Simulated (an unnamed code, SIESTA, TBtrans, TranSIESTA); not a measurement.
## Transport through 5 layers of Li in Ta(100), on the host's in-plane sites (relaxed at zero bias, lead layers held)

A study of how the conductance of 5 layers of Li in Ta(100), on the host's in-plane sites (relaxed at zero bias, lead layers held) changes with the level of theory. The current runs along the third cell vector; the first and last atoms are layers of the leads.

Calculated with SIESTA 5.4.2, the unnamed code, TranSIESTA 5.4.2 and TBtrans 5.4.2; PBE, numerical atomic orbitals (DZP), PseudoDojo norm-conserving files converted to PSML; other levels are named step by step, in the first sound run; inputs show where later runs differ.

## 1. The structure

The cell holds 18 atoms: 13 Ta and 5 Li. Its edges and angles: a = 3.320 Å, b = 3.320 Å, c = 30.813 Å, α = 90.0°, β = 90.0°, γ = 90.0°. Regions: left electrode layer, 4 atoms (4 Ta); scattering region, 10 atoms (5 Ta and 5 Li); right electrode layer, 4 atoms (4 Ta). The structure's axis is c.

## 2. Relaxation with the leads held

Contact distances set the coupling to the leads, so they are relaxed before any transport step; the lead layers are held so that they stay copies of the electrode cell.

The input, RELAX.fdf:

```
SystemLabel RELAX
NumberOfAtoms 18
NumberOfSpecies 2
%block ChemicalSpeciesLabel
  1 73 Ta
  2 3 Li
%endblock ChemicalSpeciesLabel
LatticeConstant 1.0 Ang
%block LatticeVectors
  3.320000 0.000000 0.000000
  0.000000 3.320000 0.000000
  0.000000 0.000000 30.812922
%endblock LatticeVectors
AtomicCoordinatesFormat Ang
%block AtomicCoordinatesAndAtomicSpecies
  0.000000 0.000000 0.830000 1
  1.660000 1.660000 2.490000 1
  0.000000 0.000000 4.150000 1
  1.660000 1.660000 5.810000 1
  0.000000 0.000000 7.470000 1
  1.660000 1.660000 9.130000 1
  0.000000 0.000000 10.883292 2
  1.660000 1.660000 12.729877 2
  0.000000 0.000000 14.576461 2
  1.660000 1.660000 16.423045 2
  0.000000 0.000000 18.269630 2
  1.660000 1.660000 20.022922 1
  0.000000 0.000000 21.682922 1
  1.660000 1.660000 23.342922 1
  0.000000 0.000000 25.002922 1
  1.660000 1.660000 26.662922 1
  0.000000 0.000000 28.322922 1
  1.660000 1.660000 29.982922 1
%endblock AtomicCoordinatesAndAtomicSpecies
XC.Functional GGA
XC.Authors PBE
PAO.BasisSize DZP
PAO.EnergyShift 0.01 Ry
PAO.SplitNorm 0.15
Mesh.Cutoff 300 Ry
ElectronicTemperature 800 K
Spin non-polarized
MaxSCFIterations 70
SCF.MustConverge true
SCF.DM.Tolerance 0.0002
SCF.H.Tolerance 0.002 eV
SCF.Mixer.Method Pulay
SCF.Mixer.Weight 0.05
SCF.Mixer.History 10
WriteMullikenPop 1
PAO.Polarization.NonPerturbative true
%block kgrid.MonkhorstPack
  8 0 0 0.0
  0 8 0 0.0
  0 0 2 0.0
%endblock kgrid.MonkhorstPack
Diag.ParallelOverK true
MD.TypeOfRun Broyden
MD.Steps 40
MD.MaxForceTol 0.05 eV/Ang
MD.MaxDispl 0.15 Ang
Geometry.Must.Converge false
WriteForces true
WriteMDXmol true
%block Geometry.Constraints
  atom [1 -- 4]
  atom [15 -- 18]
%endblock Geometry.Constraints
```

Started as:

```console
$ OMP_NUM_THREADS=1 mpirun -n 4 siesta RELAX.fdf > relax.out
```

The program printed:

```text
[set-up: chosen lines alone; mixer, timer, moment and ruler lines and repeats of a warning are left out throughout]
                           *  WELCOME TO SIESTA  *
reinit: Reading from file RELAX.fdf
reinit: System Label: RELAX
Semicore shell(s) with  8 electrons included in the valence for Ta
Semicore shell(s) with  2 electrons included in the valence for Li
%block PAO.Basis                 # Define Basis set
# WARNING: This information might be incomplete!
Ta                    5                    # Species label, number of l-shells
 n=5   0   1                         # n, l, Nzeta
   2.856
   1.000
 n=6   0   2                         # n, l, Nzeta
   6.776      5.012
   1.000      1.000
 n=5   1   1                         # n, l, Nzeta
   3.407
   1.000
 n=6   1   1                         # n, l, Nzeta
   6.776
   1.000
 n=5   2   2                         # n, l, Nzeta
   6.057      4.231
   1.000      1.000
Li                    3                    # Species label, number of l-shells
 n=1   0   1                         # n, l, Nzeta
   2.447
   1.000
 n=2   0   2                         # n, l, Nzeta
   8.986      6.783
   1.000      1.000
 n=2   1   1                         # n, l, Nzeta
   8.986
   1.000
%endblock PAO.Basis
siesta: System type = bulk
initatomlists: Number of atoms, orbitals, and projectors:     18   277   456
redata: Spin configuration                          = none
redata: Mesh Cutoff                                 =   300.0000 Ry
redata: Max. number of SCF Iter                     =       70
Total number of electrons:   184.000000
siesta: k-grid: Number of k-points = 77
  [ 1 -- 4 ]
  [ 15 -- 18 ]
                        Begin Broyden opt. move =      0
Attempting to read DM from file... Failed...
InitMesh: MESH = 36 x 36 x 324 = 419904
InitMesh: Mesh cutoff (required, used) =   300.000   305.581 Ry
[...]
iscf     Eharris(eV)        E_KS(eV)     FreeEng(eV)     dDmax    Ef(eV) dHmax(eV)
   scf:    1   -22141.941284   -23382.491625   -23382.804891  0.761071 -3.143564192.805947
   scf:    2     4709.922698   -15613.619387   -15613.777568  2.572329 -5.180270701.886294
   scf:    3   -23737.839105   -23834.478246   -23834.673758  2.635303 -3.861664 64.650825
   scf:    4   -23934.317942   -23955.642738   -23955.901704  0.319405 -3.823563 45.010607
   scf:    5   -23930.289776   -23981.297013   -23981.592422  0.108194 -3.769016 25.448474
   scf:    6   -23673.117811   -23904.398840   -23904.650146  0.184678 -3.982961 67.446046
   scf:    7   -23495.202965   -23891.196084   -23891.504397  0.180069 -3.932669 73.436705
   scf:    8   -23260.538092   -23619.837301   -23620.154994  0.089848 -3.901448138.179307
   scf:    9   -22519.088058   -23717.167613   -23717.391583  0.306090 -4.237703117.415559
   scf:   10   -24041.054143   -23992.831947   -23993.151965  0.156693 -4.305255 15.884740
   scf:   11   -23964.367464   -23988.688321   -23989.025013  0.036272 -4.270106 21.575484
   scf:   12   -23831.752154   -23926.116659   -23926.457652  0.049596 -4.216648 59.620853
[... 514 or more further cycles, with the geometry moves between them ...]
   scf:    9   -23987.660348   -23987.362930   -23987.648038  0.003686 -4.295134 23.370685
   scf:   10   -24000.245946   -23995.146755   -23995.435541  0.015855 -4.286520 11.323904
   scf:   11   -23998.300315   -23997.402563   -23997.695063  0.013603 -4.281226  2.815518
   scf:   12   -23997.393008   -23997.530280   -23997.824474  0.005189 -4.279164  0.982104
   scf:   13   -23997.548654   -23997.548400   -23997.842120  0.001520 -4.279733  0.025492
   scf:   14   -23997.545677   -23997.547486   -23997.841370  0.000593 -4.280010  0.231370
   scf:   15   -23997.548780   -23997.548276   -23997.842047  0.000439 -4.280232  0.099856
   scf:   16   -23997.548481   -23997.548502   -23997.842160  0.000411 -4.280465  0.038446
   scf:   17   -23997.548484   -23997.548499   -23997.842180  0.000095 -4.280506  0.009709
   scf:   18   -23997.548500   -23997.548500   -23997.842182  0.000079 -4.280610  0.003467
   scf:   19   -23997.548497   -23997.548499   -23997.842182  0.000032 -4.280636  0.005553
   scf:   20   -23997.548507   -23997.548503   -23997.842182  0.000015 -4.280655  0.001708
SCF Convergence by DM+H criterion
max |DM_out - DM_in|         :     0.0000151810
max |H_out - H_in|      (eV) :     0.0017084348
SCF cycle converged after 20 iterations
[...]
siesta: E_KS(eV) =           -23997.5485
[...]
Max    0.035250    constrained
[...]
outcoor: Relaxed atomic coordinates (Ang):
[...]
siesta: Final energy (eV):
siesta:  Band Struct. =   -5785.537744
siesta:       Kinetic =    6757.027673
siesta:       Hartree =   38160.609947
siesta:         Edftu =       0.000000
siesta:       Eso     =       0.000000
siesta:    Ext. field =       0.000000
siesta:         Exch. =   -5081.840044
siesta:         Corr. =    -373.549375
siesta:     Bulk bias =       0.000000
siesta:   Exch.-corr. =   -5455.389418
siesta:  Ion-electron =  -84974.159338
siesta:       Ion-ion =   21514.362634
siesta:       Ekinion =       0.000000
siesta: D3 dispersion =       0.000000
siesta:         Total =  -23997.548503
siesta:         Fermi =      -4.280655
siesta: Atomic forces (eV/Ang):
siesta:      1   -0.000000    0.000000    0.001980
siesta:      2    0.000000   -0.000000    0.141666
siesta:      3    0.000000    0.000000   -0.354513
siesta:      4   -0.000001   -0.000000    0.189803
siesta:      5    0.000002   -0.000002   -0.032599
siesta:      6   -0.000002    0.000001   -0.000560
siesta:      7    0.000002   -0.000001    0.024525
siesta:      8   -0.000001    0.000001   -0.035250
siesta:      9   -0.000000   -0.000000    0.005223
siesta:     10   -0.000000    0.000000    0.009352
siesta:     11    0.000001   -0.000001    0.011396
siesta:     12    0.000001    0.000002   -0.026945
siesta:     13   -0.000002   -0.000003    0.026863
siesta:     14   -0.000000    0.000002    0.014299
siesta:     15   -0.000000   -0.000001    0.207884
siesta:     16    0.000000   -0.000000   -0.176139
siesta:     17    0.000000    0.000000   -0.015444
siesta:     18   -0.000000   -0.000000    0.007766
siesta: ----------------------------------------
siesta:    Tot   -0.000002   -0.000000   -0.000693
[...]
WARNING: BASIS_ENTHALPY and BASIS_HARRIS_ENTHALPY files are deprecated. They will be removed in future releases.
[...]
Mulliken Atomic Populations:
Atom #   charge [q] valence [e]  Species
     1    -0.002123   13.002123  Ta
     2     0.003088   12.996912  Ta
     3    -0.002142   13.002142  Ta
     4     0.021038   12.978962  Ta
     5    -0.098622   13.098622  Ta
     6     0.348330   12.651670  Ta
     7    -0.341788    3.341788  Li
     8     0.050337    2.949663  Li
     9     0.045616    2.954384  Li
    10     0.047523    2.952477  Li
    11    -0.339620    3.339620  Li
    12     0.351484   12.648516  Ta
    13    -0.106382   13.106382  Ta
    14     0.022385   12.977615  Ta
    15     0.004281   12.995719  Ta
    16    -0.000389   13.000389  Ta
    17    -0.002306   13.002306  Ta
    18    -0.000708   13.000708  Ta
--------------------
 Total     0.000000
[...]
Job completed
Job completed
```

Elapsed: 36 min, on 4 MPI ranks of Arm Neoverse V1, shared host; peak memory 1.1 GiB.

Step by step:

```tsv
step	energy less that of the first step (eV)
1	0.0000
2	-0.0805
3	-0.2516
4	-0.1136
5	-0.2247
6	-0.2281
7	-0.2553
8	-0.2442
9	-0.2337
10	-0.2649
11	-0.2419
12	-0.2232
13	-0.2598
14	-0.2623
15	-0.2846
16	-0.2308
17	-0.2746
18	-0.2625
19	-0.2753
20	-0.2953
```

The atoms that moved most (Å):

```tsv
atom	dx	dy	dz	length
Ta6	0.000	0.000	-0.196	0.196
Ta12	0.000	0.000	0.175	0.175
Li10	0.000	0.000	0.163	0.163
Li8	0.000	0.000	-0.162	0.162
Li7	0.000	0.000	-0.095	0.095
Li11	0.000	0.000	0.066	0.066
Ta14	0.000	0.000	-0.030	0.030
Ta13	0.000	0.000	-0.021	0.021
```

This step gave:

* free energy: -23997.8422 eV
* Fermi energy: -4.281 eV
* orbitals: 277
* largest force component on a free atom: 0.03525 eV/Å
* geometry steps: 21

The path lists 20 of the run's 21 geometries; the energy of the last one is missing from the table. From the first geometry to the last the energy changes by -0.294 eV.

[end of part 1 of 5]

[Logs are printed without paths, hosts, clocks, repeated set-up lines and the standing remarks that a program may print on its own settings, such as how far it seeks lower states.]

[Hosts, paths, dates, database ids (printed as entryN), source tags and the programs' standing remarks are cut or masked in the printed files.]

[The hand estimate by Mott's formula is printed only where it lies within 25 % of the full integral.]
